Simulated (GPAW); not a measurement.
**B K ELNES/XANES of ScB2 (P6/mmm) from DFT**

Aim: the near-edge shape at the B K edge of ScB2 (P6/mmm), and what the core hole does to it.

Main program and level: GPAW 26.7.0; X-ray absorption from dipole matrix elements to empty bands, plane-wave PAW LDA.

This is a report of a sequence of runs, with most program output left out.

**1. The starting structure**

The structure is hexagonal, space group P6/mmm (No. 191). The conventional cell has a = 3.150 Å, b = 3.150 Å, c = 3.520 Å, α = 90.00°, β = 90.00°, γ = 120.00°. Nearest to Sc lie 12 B at 2.53 Å. Nearest to B lie 3 B at 1.82 Å and 6 Sc at 2.53 Å. Farther neighbours are not listed.

**2. Ground state of the crystal**

A plain self-consistent run shows whether there is a gap, which decides the set-up of the core-hole run.

Contents of scf.py:

```python
import numpy as np
from ase import Atoms
from ase.parallel import parprint, paropen
from gpaw import GPAW, PW, FermiDirac, Mixer, MixerDif, setup_paths
from gpaw.test import gen
setup_paths.insert(0, '.')
gen('B', name='nch1s', xcname='LDA', corehole=(1, 0, 0), write_xml=True)
from gpaw.mpi import world
world.barrier()

atoms = Atoms('ScB2',
    cell=[[3.15, 0, 0],
     [-1.575, 2.72798002, 0],
     [0, 0, 3.52]],
    scaled_positions=[[0, 0, 0],
     [0.66666667, 0.33333333, 0.5],
     [0.33333333, 0.66666667, 0.5]],
    pbc=True)
atoms.calc = calc = GPAW(legacy_gpaw=True, mode=PW(430, force_complex_dtype=True), xc='LDA', setups={1: 'nch1s'},
    kpts={'size': (9, 9, 7), 'gamma': True}, occupations=FermiDirac(0.05),
    charge=0, mixer=Mixer(0.1, 5, 50), maxiter=150,
    convergence={'density': 0.0001, 'eigenstates': 1e-6}, txt='scf.txt')
energy = atoms.get_potential_energy() + calc.get_reference_energy()
ef = calc.get_fermi_level()
out = dict(energy=energy, fermi=ef, forces=atoms.get_forces().tolist())
parprint(f'all-electron energy {energy:.4f} eV, Fermi level {ef:.4f} eV')
ev = np.array([[calc.get_eigenvalues(k, s) for k in range(len(calc.get_ibz_k_points()))] for s in range(calc.get_number_of_spins())])
out['homo'], out['lumo'], out['counts'] = ev[ev < ef].max(), ev[ev > ef].min(), sorted(set((ev < ef).sum((0, 2)).tolist()))
out['filled'] = (ev[:, 0] < ef).sum(1).tolist()
import json
with paropen('out.json', 'w') as f:
    json.dump(out, f)
```

Command:

```bash
$ OMP_NUM_THREADS=1 mpirun -n 4 gpaw python scf.py
```

The job ended after 8 s (4 MPI ranks of Intel Xeon Platinum 8488C (Sapphire Rapids), shared host; peak memory 0.17 GiB; 31 s of CPU time).

The mesh shows no gap, so the system is treated as a metal and the core electron is put at the Fermi level (neutral cell).

**3. Spectrum without a core hole, B atom 2**

Without a hole the spectrum is the empty density of states of the right symmetry on the absorber, weighted by matrix elements. It needs only the small cell and serves as the baseline. The data set with a hole of occupation 0 only carries the core orbital.

The absorber has 3 B at 1.82 Å (trigonal planar, site symmetry -6m2).

Contents of xas.py:

```python
import numpy as np
from ase import Atoms
from ase.parallel import parprint, paropen
from gpaw import GPAW, PW, FermiDirac, Mixer, MixerDif, setup_paths
from gpaw.test import gen
setup_paths.insert(0, '.')
gen('B', name='nch1s', xcname='LDA', corehole=(1, 0, 0), write_xml=True)
from gpaw.mpi import world
world.barrier()

atoms = Atoms('ScB2',
    cell=[[3.15, 0, 0],
     [-1.575, 2.72798002, 0],
     [0, 0, 3.52]],
    scaled_positions=[[0, 0, 0],
     [0.66666667, 0.33333333, 0.5],
     [0.33333333, 0.66666667, 0.5]],
    pbc=True)
atoms.calc = calc = GPAW(legacy_gpaw=True, mode=PW(430, force_complex_dtype=True), xc='LDA', setups={1: 'nch1s'},
    kpts={'size': (12, 12, 10), 'gamma': True}, occupations=FermiDirac(0.1),
    charge=0, mixer=Mixer(0.1, 5, 50), maxiter=150,
    convergence={'density': 0.0001, 'eigenstates': 1e-6}, txt='scf.txt')
energy = atoms.get_potential_energy() + calc.get_reference_energy()
ef = calc.get_fermi_level()
out = dict(energy=energy, fermi=ef, forces=atoms.get_forces().tolist())
parprint(f'all-electron energy {energy:.4f} eV, Fermi level {ef:.4f} eV')
ev = np.array([[calc.get_eigenvalues(k, s) for k in range(len(calc.get_ibz_k_points()))] for s in range(calc.get_number_of_spins())])
out['homo'], out['lumo'], out['counts'] = ev[ev < ef].max(), ev[ev > ef].min(), sorted(set((ev < ef).sum((0, 2)).tolist()))
out['filled'] = (ev[:, 0] < ef).sum(1).tolist()

from ase.units import Ha
from gpaw.xas import dipole_matrix_elements
nb = int(calc.get_number_of_electrons() / 2) + 26
top = nb
nscf = calc.fixed_density(kpts={'size': (11, 11, 9), 'gamma': True},
    convergence={'eigenstates': 1.0}, txt='nscf.txt')
nscf.diagonalize_full_hamiltonian(nbands=nb)
cell = atoms.cell.array
ops = [cell.T @ U.T @ np.linalg.inv(cell.T) for U in nscf.wfs.kd.symmetry.op_scc]
E = np.arange(-25, 34, 0.1)
fwhm = np.interp(E, [4, 25], [0.9, 3.5])
Y, X, zero, highest = 0, 0, 1e9, 1e9
for spin in range(nscf.get_number_of_spins()):
    wfs = nscf.wfs
    mine = wfs.bd.get_slice()  # this rank's bands
    A = dipole_matrix_elements(wfs.setups[1])
    eps = np.zeros((wfs.kd.nibzkpts, nb))
    d = np.zeros((3, A.shape[1], wfs.kd.nibzkpts, nb), complex)
    for kpt in wfs.kpt_u:
        if kpt.s == spin and 1 in kpt.P_ani:
            eps[kpt.k, mine] = kpt.eps_n * Ha
            d[:, :, kpt.k, mine] = (kpt.weight * wfs.nspins / 2) ** 0.5 * np.inner(A, kpt.P_ani[1])
    world.sum(eps)
    world.sum(d)
    T = np.einsum('amkn,bmkn->abkn', d, d.conj()).real
    T = sum(np.einsum('ai,ijkn,bj->abkn', R, T, R) for R in ops) / len(ops)
    empty = eps > ef
    zero, highest = min(zero, eps[empty].min()), min(highest, eps[:, top - 1].min())
    lines = [(eps, T, empty)] if spin == 0 else lines + [(eps, T, empty)]
for eps, T, empty in lines:
    f = np.einsum('aakn->akn', T).reshape(3, -1)
    x = eps.ravel() - zero
    w = np.interp(x, E, fwhm) / 2.35482
    g = np.exp(-0.5 * ((E[:, None] - x) / w) ** 2) / (w * (2 * np.pi) ** 0.5)
    Y = Y + (f * empty.ravel()) @ g.T
    X = X + (f * ~empty.ravel()) @ g.T
out.update(E=E.round(2).tolist(), xas=Y.tolist(), xes=X.tolist(), zero=zero, valid=highest - zero, nk=len(eps), nb=nb)
for i in range(0, len(E), 10):
    parprint(f'{E[i]:7.2f}', *(f'{v:10.3e}' for v in Y[:, i]))
import json
with paropen('out.json', 'w') as f:
    json.dump(out, f)
```

Command:

```bash
$ OMP_NUM_THREADS=1 mpirun -n 4 gpaw python xas.py
```

Elapsed: 34 s, on 4 MPI ranks; peak memory 0.24 GiB; 2.2 min of CPU time.

The B K spectrum, B atom 2, no core hole (energy from the lowest empty level; intensity scaled to a mean of 1 over the first 20 eV; polarised curves are means over the symmetry-equivalent atoms):

```
E (eV)  isotropic  ε ⊥ c  ε ∥ c
  -2.0       0.00   0.00   0.00
  -1.4       0.00   0.00   0.00
  -0.8       0.01   0.00   0.01
  -0.2       0.12   0.07   0.22
   0.4       0.27   0.17   0.47
   1.0       0.19   0.11   0.34
   1.6       0.15   0.10   0.24
   2.2       0.29   0.23   0.42
   2.8       0.49   0.41   0.66
   3.4       0.57   0.52   0.65
   4.0       0.59   0.65   0.46
   4.6       0.68   0.76   0.51
   5.2       0.59   0.61   0.55
   5.8       0.50   0.40   0.70
   6.4       0.73   0.34   1.50
   7.0       1.16   0.44   2.61
   7.6       1.35   0.52   3.00
   8.2       1.24   0.65   2.41
   8.8       1.11   0.91   1.52
   9.4       1.12   1.21   0.93
  10.0       1.23   1.49   0.72
  10.6       1.36   1.67   0.74
  11.2       1.36   1.62   0.83
  11.8       1.30   1.47   0.94
  12.4       1.31   1.43   1.06
  13.0       1.36   1.48   1.14
  13.6       1.40   1.51   1.19
  14.2       1.41   1.50   1.23
  14.8       1.38   1.47   1.18
  15.4       1.38   1.54   1.07
  16.0       1.49   1.77   0.92
  16.6       1.63   2.06   0.76
  17.2       1.64   2.17   0.59
  17.8       1.45   1.96   0.43
  18.4       1.11   1.51   0.32
  19.0       0.77   1.01   0.29
  19.6       0.53   0.64   0.32
  20.2       0.42   0.41   0.42
  20.8       0.38   0.30   0.54
  21.4       0.39   0.25   0.66
  22.0       0.41   0.24   0.74
  22.6       0.43   0.26   0.77
  23.2       0.45   0.30   0.76
  23.8       0.48   0.36   0.73
  24.4       0.52   0.42   0.72
  25.0       0.58   0.49   0.74
  25.6       0.64   0.57   0.79
  26.2       0.71   0.65   0.84
  26.8       0.78   0.72   0.89
  27.4       0.83   0.78   0.93
  28.0       0.87   0.82   0.96
  28.6       0.90   0.86   0.98
  29.2       0.92   0.88   0.99
  29.8       0.93   0.89   0.99
  30.4       0.91   0.87   0.98
  31.0       0.86   0.82   0.94
  31.6       0.79   0.74   0.88
```

Main maxima below 24 eV (height): 0.4 eV (0.27), 4.7 eV (0.68), 7.6 eV (1.35), 10.9 eV (1.37), 14.0 eV (1.41) and 17.0 eV (1.66). A K edge sees empty p states on the absorber.

The same matrix elements for filled bands give the B K emission of B atom 2 (ground-state approximation; energy from the lowest empty level, largest value 1):

```
E (eV)  emission
-24.00      0.00
-23.25      0.00
-22.50      0.00
-21.75      0.00
-21.00      0.00
-20.25      0.00
-19.50      0.00
-18.75      0.00
-18.00      0.00
-17.25      0.00
-16.50      0.00
-15.75      0.00
-15.00      0.00
-14.25      0.00
-13.50      0.00
-12.75      0.00
-12.00      0.00
-11.25      0.00
-10.50      0.01
 -9.75      0.03
 -9.00      0.05
 -8.25      0.08
 -7.50      0.08
 -6.75      0.12
 -6.00      0.19
 -5.25      0.22
 -4.50      0.32
 -3.75      0.51
 -3.00      0.67
 -2.25      0.95
 -1.50      0.82
 -0.75      0.40
  0.00      0.12
  0.75      0.01
  1.50      0.00
  2.25      0.00
  3.00      0.00
```

Emission maxima: -2.0 eV (1.00).

**4. Supercell without a hole, the energy reference**

The photon energy needs a difference of total energies, so the cell and mesh of the coming hole run are first run without a hole.

scf.py, as its differences from that of step 2:

```diff
@@ -10,12 +10,27 @@
 
-atoms = Atoms('ScB2',
-    cell=[[3.15, 0, 0],
-     [-1.575, 2.72798002, 0],
-     [0, 0, 3.52]],
+atoms = Atoms('Sc6B12',
+    cell=[[0, 5.45596004, 0],
+     [-4.725, 2.72798002, 0],
+     [0, 0, 7.04]],
     scaled_positions=[[0, 0, 0],
-     [0.66666667, 0.33333333, 0.5],
-     [0.33333333, 0.66666667, 0.5]],
+     [0, 0, 0.5],
+     [0.33333333, 0.33333333, 0],
+     [0.33333333, 0.33333333, 0.5],
+     [0.66666667, 0.66666667, 0],
+     [0.66666667, 0.66666667, 0.5],
+     [0.33333333, 0.66666667, 0.25],
+     [0.33333333, 0.66666667, 0.75],
+     [0.66666667, 0, 0.25],
+     [0.66666667, 0, 0.75],
+     [0, 0.33333333, 0.25],
+     [0, 0.33333333, 0.75],
+     [0.33333333, 0, 0.25],
+     [0.33333333, 0, 0.75],
+     [0.66666667, 0.33333333, 0.25],
+     [0.66666667, 0.33333333, 0.75],
+     [0, 0.66666667, 0.25],
+     [0, 0.66666667, 0.75]],
     pbc=True)
-atoms.calc = calc = GPAW(legacy_gpaw=True, mode=PW(430, force_complex_dtype=True), xc='LDA', setups={1: 'nch1s'},
-    kpts={'size': (9, 9, 7), 'gamma': True}, occupations=FermiDirac(0.05),
+atoms.calc = calc = GPAW(legacy_gpaw=True, mode=PW(430, force_complex_dtype=True), xc='LDA', setups={6: 'nch1s'},
+    kpts={'size': (5, 5, 4), 'gamma': True}, occupations=FermiDirac(0.1),
     charge=0, mixer=Mixer(0.1, 5, 50), maxiter=150,
```

Command:

```bash
$ OMP_NUM_THREADS=1 mpirun -n 4 gpaw python scf.py
```

It took 2.6 min on 4 MPI ranks; peak memory 0.36 GiB.

Reference energy: -132538.130 eV with the cores included.

**5. Spectrum with XCH, B atom 2**

The holes are 5.5 Å apart. In GPAW the data set carries the hole's charge, so charge=0 means a charged cell and charge=-1 a neutral one. The excited electron is kept in the cell, where it fills the lowest empty states and screens the hole. After the field has converged, empty bands are computed with the density fixed and the dipole matrix elements are summed.

Contents of xas.py:

```python
import numpy as np
from ase import Atoms
from ase.parallel import parprint, paropen
from gpaw import GPAW, PW, FermiDirac, Mixer, MixerDif, setup_paths
from gpaw.test import gen
setup_paths.insert(0, '.')
gen('B', name='fch1s', xcname='LDA', corehole=(1, 0, 1), write_xml=True)
from gpaw.mpi import world
world.barrier()

atoms = Atoms('Sc6B12',
    cell=[[0, 5.45596004, 0],
     [-4.725, 2.72798002, 0],
     [0, 0, 7.04]],
    scaled_positions=[[0, 0, 0],
     [0, 0, 0.5],
     [0.33333333, 0.33333333, 0],
     [0.33333333, 0.33333333, 0.5],
     [0.66666667, 0.66666667, 0],
     [0.66666667, 0.66666667, 0.5],
     [0.33333333, 0.66666667, 0.25],
     [0.33333333, 0.66666667, 0.75],
     [0.66666667, 0, 0.25],
     [0.66666667, 0, 0.75],
     [0, 0.33333333, 0.25],
     [0, 0.33333333, 0.75],
     [0.33333333, 0, 0.25],
     [0.33333333, 0, 0.75],
     [0.66666667, 0.33333333, 0.25],
     [0.66666667, 0.33333333, 0.75],
     [0, 0.66666667, 0.25],
     [0, 0.66666667, 0.75]],
    pbc=True)
atoms.calc = calc = GPAW(legacy_gpaw=True, mode=PW(430, force_complex_dtype=True), xc='LDA', setups={6: 'fch1s'},
    kpts={'size': (5, 5, 4), 'gamma': True}, occupations=FermiDirac(0.1),
    charge=-1, mixer=Mixer(0.1, 5, 50), maxiter=150,
    convergence={'density': 0.0001, 'eigenstates': 1e-6}, txt='scf.txt')
energy = atoms.get_potential_energy() + calc.get_reference_energy()
ef = calc.get_fermi_level()
out = dict(energy=energy, fermi=ef, forces=atoms.get_forces().tolist())
parprint(f'all-electron energy {energy:.4f} eV, Fermi level {ef:.4f} eV')
ev = np.array([[calc.get_eigenvalues(k, s) for k in range(len(calc.get_ibz_k_points()))] for s in range(calc.get_number_of_spins())])
out['homo'], out['lumo'], out['counts'] = ev[ev < ef].max(), ev[ev > ef].min(), sorted(set((ev < ef).sum((0, 2)).tolist()))
out['filled'] = (ev[:, 0] < ef).sum(1).tolist()

from ase.units import Ha
from gpaw.xas import dipole_matrix_elements
nb = int(calc.get_number_of_electrons() / 2) + 141
top, nb = nb, nb + 8 + nb // 12
nscf = calc.fixed_density(kpts={'size': (7, 7, 5), 'gamma': True}, nbands=nb,
    convergence={'bands': top, 'eigenstates': 5e-3}, maxiter=60, txt='nscf.txt')
cell = atoms.cell.array
ops = [cell.T @ U.T @ np.linalg.inv(cell.T) for U in nscf.wfs.kd.symmetry.op_scc]
E = np.arange(-6, 34, 0.1)
fwhm = np.interp(E, [4, 25], [0.9, 3.5])
Y, X, zero, highest = 0, 0, 1e9, 1e9
for spin in range(nscf.get_number_of_spins()):
    wfs = nscf.wfs
    mine = wfs.bd.get_slice()  # this rank's bands
    A = dipole_matrix_elements(wfs.setups[6])
    eps = np.zeros((wfs.kd.nibzkpts, nb))
    d = np.zeros((3, A.shape[1], wfs.kd.nibzkpts, nb), complex)
    for kpt in wfs.kpt_u:
        if kpt.s == spin and 6 in kpt.P_ani:
            eps[kpt.k, mine] = kpt.eps_n * Ha
            d[:, :, kpt.k, mine] = (kpt.weight * wfs.nspins / 2) ** 0.5 * np.inner(A, kpt.P_ani[6])
    world.sum(eps)
    world.sum(d)
    T = np.einsum('amkn,bmkn->abkn', d, d.conj()).real
    T = sum(np.einsum('ai,ijkn,bj->abkn', R, T, R) for R in ops) / len(ops)
    empty = eps > ef
    zero, highest = min(zero, eps[empty].min()), min(highest, eps[:, top - 1].min())
    lines = [(eps, T, empty)] if spin == 0 else lines + [(eps, T, empty)]
for eps, T, empty in lines:
    f = np.einsum('aakn->akn', T).reshape(3, -1)
    x = eps.ravel() - zero
    w = np.interp(x, E, fwhm) / 2.35482
    g = np.exp(-0.5 * ((E[:, None] - x) / w) ** 2) / (w * (2 * np.pi) ** 0.5)
    Y = Y + (f * empty.ravel()) @ g.T
    X = X + (f * ~empty.ravel()) @ g.T
out.update(E=E.round(2).tolist(), xas=Y.tolist(), xes=X.tolist(), zero=zero, valid=highest - zero, nk=len(eps), nb=nb)
for i in range(0, len(E), 10):
    parprint(f'{E[i]:7.2f}', *(f'{v:10.3e}' for v in Y[:, i]))
import json
with paropen('out.json', 'w') as f:
    json.dump(out, f)
```

Command:

```bash
$ OMP_NUM_THREADS=1 mpirun -n 4 gpaw python xas.py
```

Run time: 10 min. Hardware: 4 MPI ranks; peak memory 1.1 GiB.

The B K spectrum, B atom 2, excited-electron core hole (neutral cell) (energy from the lowest empty level; intensity scaled to a mean of 1 over the first 20 eV; polarised curves are means over the symmetry-equivalent atoms):

```
E (eV)  isotropic  ε ⊥ c  ε ∥ c
  -2.0       0.00   0.00   0.00
  -1.4       0.00   0.00   0.00
  -0.8       0.01   0.00   0.01
  -0.2       0.08   0.06   0.14
   0.4       0.22   0.15   0.36
   1.0       0.20   0.14   0.32
   1.6       0.33   0.25   0.49
   2.2       0.73   0.57   1.07
   2.8       0.97   0.86   1.20
   3.4       0.91   0.96   0.81
   4.0       1.06   1.14   0.91
   4.6       1.15   1.08   1.29
   5.2       1.32   0.75   2.45
   5.8       1.65   0.67   3.61
   6.4       1.59   0.90   2.97
   7.0       1.37   1.22   1.67
   7.6       1.38   1.65   0.84
   8.2       1.64   2.17   0.58
   8.8       1.81   2.48   0.48
   9.4       1.78   2.42   0.49
  10.0       1.52   2.00   0.57
  10.6       1.24   1.53   0.65
  11.2       1.14   1.35   0.73
  11.8       1.17   1.33   0.85
  12.4       1.17   1.28   0.96
  13.0       1.12   1.18   1.00
  13.6       1.04   1.09   0.94
  14.2       0.99   1.08   0.81
  14.8       0.99   1.16   0.66
  15.4       1.00   1.23   0.55
  16.0       0.96   1.21   0.47
  16.6       0.83   1.05   0.40
  17.2       0.64   0.79   0.32
  17.8       0.44   0.53   0.26
  18.4       0.30   0.32   0.25
  19.0       0.24   0.20   0.30
  19.6       0.24   0.15   0.41
  20.2       0.28   0.14   0.55
  20.8       0.32   0.15   0.68
  21.4       0.37   0.17   0.76
  22.0       0.41   0.21   0.79
  22.6       0.44   0.27   0.78
  23.2       0.48   0.35   0.75
  23.8       0.53   0.43   0.73
  24.4       0.59   0.51   0.73
  25.0       0.65   0.59   0.75
  25.6       0.70   0.66   0.77
  26.2       0.74   0.71   0.78
  26.8       0.75   0.74   0.79
  27.4       0.76   0.73   0.80
  28.0       0.74   0.71   0.81
  28.6       0.72   0.67   0.81
  29.2       0.68   0.62   0.78
  29.8       0.62   0.57   0.74
  30.4       0.56   0.50   0.67
  31.0       0.49   0.43   0.59
  31.6       0.42   0.37   0.52
```

Main maxima below 24 eV (height): 2.8 eV (0.97), 6.0 eV (1.67), 9.0 eV (1.82) and 12.1 eV (1.18). 

The total-energy difference is 189.86 eV. One term is added: -5.56 eV, since the hole is spin-paired here and a spin-polarised one costs that much less in the free atom (computed apart). The photon energy is then 184.30 eV. The functional leaves an error in such absolute values: in the free atom LDA prices this hole 2.2 eV below PBE (computed apart), and PBE is itself good to a few eV.

**6. Spectrum with FCH, B atom 2**

The holes are 5.5 Å apart. In GPAW the data set carries the hole's charge, so charge=0 means a charged cell and charge=-1 a neutral one. The excited electron is left out and a uniform background balances the charge. After the field has converged, empty bands are computed with the density fixed and the dipole matrix elements are summed.

Changed against the first core-hole run: core hole to FCH.

xas.py, as its differences from that of step 5:

```diff
@@ -35,3 +35,3 @@
     kpts={'size': (5, 5, 4), 'gamma': True}, occupations=FermiDirac(0.1),
-    charge=-1, mixer=Mixer(0.1, 5, 50), maxiter=150,
+    charge=0, mixer=Mixer(0.1, 5, 50), maxiter=150,
     convergence={'density': 0.0001, 'eigenstates': 1e-6}, txt='scf.txt')
```

It took 10 min on 4 MPI ranks; peak memory 1 GiB.

```
E (eV)  first run  this run
  -2.0       0.00      0.00
  -1.0       0.00      0.00
   0.0       0.14      0.18
   1.0       0.20      0.21
   2.0       0.59      0.46
   3.0       0.96      0.97
   4.0       1.06      1.01
   5.0       1.22      1.16
   6.0       1.67      1.62
   7.0       1.37      1.41
   8.0       1.55      1.46
   9.0       1.82      1.81
  10.0       1.52      1.61
  11.0       1.15      1.18
  12.0       1.18      1.17
  13.0       1.12      1.14
  14.0       1.00      1.02
  15.0       1.00      0.99
  16.0       0.96      0.98
  17.0       0.70      0.77
  18.0       0.38      0.45
  19.0       0.24      0.26
  20.0       0.26      0.25
  21.0       0.34      0.32
  22.0       0.41      0.39
  23.0       0.47      0.45
  24.0       0.55      0.52
  25.0       0.65      0.62
  26.0       0.73      0.71
  27.0       0.76      0.75
  28.0       0.74      0.75
  29.0       0.69      0.70
  30.0       0.60      0.62
  31.0       0.49      0.51
  32.0       0.38      0.40
```

The scaled spectrum changes by 5 % r.m.s. The highest intensity below 16 eV goes from 9.0 eV (1.82) to 9.2 eV (1.82).

The photon energy of the zero moves by -0.09 eV.

[end of part 1 of 2]

[Logs are printed without paths, hosts, clocks, repeated set-up lines and the standing remarks that a program may print on its own settings, such as how far it seeks lower states.]

[Hosts, paths, dates, database ids (printed as entryN), source tags and the programs' standing remarks are cut or masked in the printed files.]

[Lists of maxima count a maximum above −3 eV only where it reaches 4 % of the highest in the window and stands out from its surroundings by 2 % of it (1.5 % where it reaches 55 %); shoulders and weaker maxima are passed over, and of the rest the first, up to two pre-edge ones and the few strongest are named.]
